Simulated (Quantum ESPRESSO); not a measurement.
# 1T-PbI2, 1 layer: a series in biaxial strain, part 5 of 9

What law, if any, do the results for 1T-PbI2, 1 layer follow against biaxial strain?

Quantum ESPRESSO 7.5; plane-wave DFT, PBE, GBRV ultrasoft pseudopotentials.

So far. Step 3 (Relaxing the ions, -4 %): The relaxation lowers the energy by 13 meV an atom. Step 6 (Bands along a path, -4 %): Along this path the valence top lies between K and Γ and the conduction bottom at Γ.

## 7. Ground state, -4 %

Level of this step: plane-wave DFT, PBE, PseudoDojo fully relativistic norm-conserving pseudopotentials (Quantum ESPRESSO 7.5).

The input, m0.soc.in:

```
&control
  prefix = 'm0.soc'
  outdir = './out'
  pseudo_dir = './pseudo'
  calculation = 'scf'
  tprnfor = .true.
/
&system
  ibrav = 0
  nat = 3
  ntyp = 2
  ecutwfc = 62
  ecutrho = 248
  occupations = 'smearing'
  smearing = 'fd'
  degauss = 0.002
  noncolin = .true.
  lspinorb = .true.
  nbnd = 34
/
&electrons
  conv_thr = 1e-07
  mixing_beta = 0.4
  electron_maxstep = 120
  mixing_mode = 'plain'
/
ATOMIC_SPECIES
  I   126.9045  I.dojo-fr-pbe-0.4-standard.upf
  Pb  207.2000  Pb.dojo-fr-pbe-0.4-standard.upf
CELL_PARAMETERS angstrom
  4.47883271424000 0.00000000000000 0.00000000000000
  -2.23941635712000 3.87878291040000 0.00000000000000
  0.00000000000000 0.00000000000000 16.78885438200000
ATOMIC_POSITIONS crystal
  I   0.666666666700 0.333333333300 0.383012229900
  Pb  0.000000000000 0.000000000000 0.500000000000
  I   0.333333333300 0.666666666700 0.616987770100
K_POINTS automatic
  6 6 1 0 0 0
```

Run with:

```
$ OMP_NUM_THREADS=1 mpirun -n 4 pw.x -nk 2 -in m0.soc.in > m0.soc.out
```

Log:

```text
[banner, memory and clock lines left out]
Program PWSCF v.7.5 starts
[citation notice left out]

[...]
Message from routine setup:
[...]
bravais-lattice index     =            0
     lattice parameter (alat)  =       8.4638  a.u.
     unit-cell volume          =    1968.2397 (a.u.)^3
     number of atoms/cell      =            3
     number of atomic types    =            2
     number of electrons       =        28.00
     number of Kohn-Sham states=           34
     kinetic-energy cutoff     =      62.0000  Ry
     charge density cutoff     =     248.0000  Ry
     scf convergence threshold =      1.0E-07
     mixing beta               =       0.4000
     number of iterations used =            8  plain     mixing
     Exchange-correlation= PBE
                           (   1   4   3   4   0   0   0)
     Non magnetic calculation with spin-orbit

[...]
PseudoPot. # 1 for I  read from file:
     ./pseudo/I.dojo-fr-pbe-0.4-standard.upf
     Pseudo is Norm-conserving + core correction, Zval =  7.0
     Generated using ONCVPSP code by D. R. Hamann
     Using radial grid of 1210 points, 10 beta functions with:
                l(1) =   0
                l(2) =   0
                l(3) =   1
                l(4) =   1
                l(5) =   1
                l(6) =   1
                l(7) =   2
                l(8) =   2
                l(9) =   2
               l(10) =   2

     PseudoPot. # 2 for Pb read from file:
     ./pseudo/Pb.dojo-fr-pbe-0.4-standard.upf
     Pseudo is Norm-conserving + core correction, Zval = 14.0
     Generated using ONCVPSP code by D. R. Hamann
     Using radial grid of 1782 points, 10 beta functions with:
                l(1) =   0
                l(2) =   0
                l(3) =   1
                l(4) =   1
                l(5) =   1
                l(6) =   1
                l(7) =   2
                l(8) =   2
                l(9) =   2
               l(10) =   2

     atomic species   valence    mass     pseudopotential
     I                 7.00   126.90450     I ( 1.00)
     Pb               14.00   207.20000     Pb( 1.00)

     12 Sym. Ops., with inversion, found

[...]
number of k points=     7  Fermi-Dirac smearing, width (Ry)=  0.0020
[...]
Dense  grid:   129987 G-vectors     FFT dimensions: (  45,  45, 160)

     Initial potential from superposition of free atoms

     starting charge      27.9973, renormalised to      28.0000

     negative rho (up, down):  3.700E-06 0.000E+00
     Starting wfcs are   34 randomized atomic wfcs

     per-process dynamical memory:   118.4 Mb

     Self-consistent Calculation

     iteration #  1     ecut=    62.00 Ry     beta= 0.40
     Davidson diagonalization with overlap
     ethr =  1.00E-02,  avg # of iterations =  2.9

     Threshold (ethr) on eigenvalues was too large:
     Diagonalizing with lowered threshold

     Davidson diagonalization with overlap
     ethr =  2.19E-04,  avg # of iterations =  3.9

     negative rho (up, down):  7.639E-07 0.000E+00

     total energy              =    -192.37698230 Ry
     estimated scf accuracy    <       0.05235788 Ry

     iteration #  2     ecut=    62.00 Ry     beta= 0.40
[...]
negative rho (up, down):  3.563E-07 0.000E+00

[...]
total energy              =    -192.38804482 Ry
     estimated scf accuracy    <       0.01219355 Ry

     iteration #  3     ecut=    62.00 Ry     beta= 0.40
[...]
negative rho (up, down):  2.861E-08 0.000E+00

[...]
total energy              =    -192.39011281 Ry
     estimated scf accuracy    <       0.00141714 Ry

     iteration #  4     ecut=    62.00 Ry     beta= 0.40
[...]
total energy              =    -192.39028974 Ry
     estimated scf accuracy    <       0.00019706 Ry

     iteration #  5     ecut=    62.00 Ry     beta= 0.40
[...]
total energy              =    -192.39031088 Ry
     estimated scf accuracy    <       0.00001037 Ry

     iteration #  6     ecut=    62.00 Ry     beta= 0.40
[...]
total energy              =    -192.39031325 Ry
     estimated scf accuracy    <       0.00000075 Ry

     iteration #  7     ecut=    62.00 Ry     beta= 0.40
[...]
total energy              =    -192.39031330 Ry
     estimated scf accuracy    <       0.00000038 Ry

     iteration #  8     ecut=    62.00 Ry     beta= 0.40
[...]
total energy              =    -192.39031340 Ry
     estimated scf accuracy    <       0.00000039 Ry

     iteration #  9     ecut=    62.00 Ry     beta= 0.40
[...]
End of self-consistent calculation

          k = 0.0000 0.0000 0.0000 ( 16267 PWs)   bands (ev):

   -19.2302 -19.2302 -19.2110 -19.2110 -16.6707 -16.6707 -16.6462 -16.6462
   -16.6396 -16.6396 -13.7876 -13.7876 -13.3279 -13.3279  -8.6024  -8.6024
    -3.7136  -3.7136  -3.0533  -3.0533  -2.6421  -2.6421  -2.2699  -2.2699
    -2.0848  -2.0848  -2.0305  -2.0305   0.0514   0.0514   1.5266   1.5266
     2.2274   2.2274

          k = 0.0000 0.1925 0.0000 ( 16259 PWs)   bands (ev):

   -19.2295 -19.2295 -19.2118 -19.2118 -16.6715 -16.6715 -16.6511 -16.6511
   -16.6386 -16.6386 -13.6697 -13.6697 -13.2518 -13.2518  -8.6682  -8.6682
    -3.8681  -3.8681  -3.6015  -3.6015  -2.9340  -2.9340  -2.7057  -2.7057
    -2.3752  -2.3752  -1.8138  -1.8138   0.4905   0.4905   1.8269   1.8269
     2.2208   2.2208

[...]
the Fermi energy is    -0.5401 ev

!    total energy              =    -192.39031346 Ry
     estimated scf accuracy    <          2.7E-09 Ry
     smearing contrib. (-TS)   =      -0.00000000 Ry
     internal energy E=F+TS    =    -192.39031346 Ry

     The total energy is F=E-TS. E is the sum of the following terms:
     one-electron contribution =    -451.08878888 Ry
     hartree contribution      =     232.69345302 Ry
     xc contribution           =     -55.62635606 Ry
     ewald contribution        =      81.63137847 Ry

     convergence has been achieved in   9 iterations

     Forces acting on atoms (cartesian axes, Ry/au):

     atom    1 type  1   force =     0.00000000    0.00000000   -0.00158501
     atom    2 type  2   force =     0.00000000   -0.00000000    0.00000000
     atom    3 type  1   force =     0.00000000    0.00000000    0.00158501

     Total force =     0.002242     Total SCF correction =     0.000082

[...]
```

Elapsed: 47 s, on 4 MPI ranks of Arm Neoverse V1, shared host; peak memory 0.89 GiB.

Read from the output:

| Item | Value |
| --- | --- |
| free energy | -2617.6036 eV |
| Fermi energy | -0.5401 eV |
| valence top, on the run's zero | -1.814 eV |
| conduction bottom, on the run's zero | 0.05142 eV |
| gap by band count | 1.865 eV |

## 8. Bands along a path, -4 %

The input, m0.soc.bands.in:

```
&control
  prefix = 'm0.soc.bands'
  outdir = './out'
  pseudo_dir = './pseudo'
  calculation = 'bands'
/
&system
  ibrav = 0
  nat = 3
  ntyp = 2
  ecutwfc = 62
  ecutrho = 248
  occupations = 'smearing'
  smearing = 'fd'
  degauss = 0.002
  noncolin = .true.
  lspinorb = .true.
  nbnd = 34
/
&electrons
  conv_thr = 1e-07
  mixing_beta = 0.4
  electron_maxstep = 120
  mixing_mode = 'plain'
/
ATOMIC_SPECIES
  I   126.9045  I.dojo-fr-pbe-0.4-standard.upf
  Pb  207.2000  Pb.dojo-fr-pbe-0.4-standard.upf
CELL_PARAMETERS angstrom
  4.47883271424000 0.00000000000000 0.00000000000000
  -2.23941635712000 3.87878291040000 0.00000000000000
  0.00000000000000 0.00000000000000 16.78885438200000
ATOMIC_POSITIONS crystal
  I   0.666666666700 0.333333333300 0.383012229900
  Pb  0.000000000000 0.000000000000 0.500000000000
  I   0.333333333300 0.666666666700 0.616987770100
K_POINTS crystal_b
4
  0.0000000000 0.0000000000 0.0000000000 10
  0.5000000000 0.0000000000 0.0000000000 10
  0.3333333333 0.3333333333 0.0000000000 10
  0.0000000000 0.0000000000 0.0000000000 1
```

Run with:

```
$ cp -r out/m0.soc.save out/m0.soc.bands.save
$ cp out/m0.soc.xml out/m0.soc.bands.xml
$ OMP_NUM_THREADS=1 mpirun -n 4 pw.x -nk 4 -in m0.soc.bands.in > m0.soc.bands.out
```

Log:

```text
[banner, memory and clock lines left out]
Program PWSCF v.7.5 starts
[citation notice left out]

[...]
Message from routine setup:
[...]
bravais-lattice index     =            0
     lattice parameter (alat)  =       8.4638  a.u.
     unit-cell volume          =    1968.2397 (a.u.)^3
     number of atoms/cell      =            3
     number of atomic types    =            2
     number of electrons       =        28.00
     number of Kohn-Sham states=           34
     kinetic-energy cutoff     =      62.0000  Ry
     charge density cutoff     =     248.0000  Ry
     Exchange-correlation= PBE
                           (   1   4   3   4   0   0   0)
     Non magnetic calculation with spin-orbit

[...]
PseudoPot. # 1 for I  read from file:
     ./pseudo/I.dojo-fr-pbe-0.4-standard.upf
     Pseudo is Norm-conserving + core correction, Zval =  7.0
     Generated using ONCVPSP code by D. R. Hamann
     Using radial grid of 1210 points, 10 beta functions with:
                l(1) =   0
                l(2) =   0
                l(3) =   1
                l(4) =   1
                l(5) =   1
                l(6) =   1
                l(7) =   2
                l(8) =   2
                l(9) =   2
               l(10) =   2

     PseudoPot. # 2 for Pb read from file:
     ./pseudo/Pb.dojo-fr-pbe-0.4-standard.upf
     Pseudo is Norm-conserving + core correction, Zval = 14.0
     Generated using ONCVPSP code by D. R. Hamann
     Using radial grid of 1782 points, 10 beta functions with:
                l(1) =   0
                l(2) =   0
                l(3) =   1
                l(4) =   1
                l(5) =   1
                l(6) =   1
                l(7) =   2
                l(8) =   2
                l(9) =   2
               l(10) =   2

     atomic species   valence    mass     pseudopotential
     I                 7.00   126.90450     I ( 1.00)
     Pb               14.00   207.20000     Pb( 1.00)

     12 Sym. Ops., with inversion, found

[...]
number of k points=    31  Fermi-Dirac smearing, width (Ry)=  0.0020
[...]
Dense  grid:   129987 G-vectors     FFT dimensions: (  45,  45, 160)

     The potential is recalculated from file :
     ./out/m0.soc.bands.save/charge-density

     Starting wfcs are   34 randomized atomic wfcs

     Band Structure Calculation
     Davidson diagonalization with overlap

     ethr =  3.57E-10,  avg # of iterations = 23.7

     End of band structure calculation

          k = 0.0000 0.0000 0.0000 ( 16267 PWs)   bands (ev):

   -19.2303 -19.2303 -19.2111 -19.2111 -16.6707 -16.6707 -16.6463 -16.6463
   -16.6397 -16.6397 -13.7875 -13.7875 -13.3278 -13.3278  -8.6023  -8.6023
    -3.7136  -3.7136  -3.0532  -3.0532  -2.6420  -2.6420  -2.2698  -2.2698
    -2.0848  -2.0848  -2.0304  -2.0304   0.0516   0.0516   1.5268   1.5268
     2.2277   2.2277

          k = 0.0500 0.0289 0.0000 ( 16245 PWs)   bands (ev):

   -19.2302 -19.2302 -19.2112 -19.2112 -16.6707 -16.6707 -16.6469 -16.6469
   -16.6397 -16.6397 -13.7764 -13.7764 -13.3203 -13.3203  -8.6079  -8.6079
    -3.7218  -3.7218  -3.1256  -3.1256  -2.6614  -2.6614  -2.3505  -2.3505
    -2.1517  -2.1517  -1.9496  -1.9496   0.1214   0.1214   1.5637   1.5637
     2.1986   2.1986

[...]
```

The job ended after 1.8 min (4 MPI ranks; peak memory 0.9 GiB).

Read from the output:

```
valence top, on the run's zero       : -1.808 eV
conduction bottom, on the run's zero : 0.05162 eV
gap by band count                    : 1.860 eV
```

Band numbers count within the set of bands kept for display. The electronic bands at the labelled points (eV, zero at the highest filled level of the SCF mesh; v1 is the highest filled band, c1 the lowest empty one):

```csv
point,v4,v3,v2,v1,c1,c2,c3,c4
Γ,-0.27,-0.27,-0.22,-0.22,1.87,1.87,3.34,3.34
halfway,-0.62,-0.62,-0.14,-0.14,2.49,2.49,3.74,3.74
M,-0.75,-0.75,-0.50,-0.50,2.65,2.65,3.74,3.74
halfway,-0.90,-0.90,-0.39,-0.39,2.87,2.87,3.81,3.81
K,-1.11,-1.11,-0.34,-0.34,2.96,2.96,3.83,3.83
halfway,-0.78,-0.78,-0.11,-0.11,2.67,2.67,3.79,3.79
Γ,-0.27,-0.27,-0.22,-0.22,1.87,1.87,3.34,3.34
```

Along this path the valence top lies between Γ and M and the conduction bottom at Γ.

[end of part 5 of 9]

[Logs are printed without paths, hosts, clocks, repeated set-up lines and the standing remarks that a program may print on its own settings, such as how far it seeks lower states.]

[Hosts, paths, dates, database ids (printed as entryN), source tags and the programs' standing remarks are cut or masked in the printed files.]

[Maps of the electrostatic potential energy from the unnamed code leave out the sawtooth potential of an applied field or a dipole correction, so their vacuum need not be flat; planar profiles and work functions include it.]
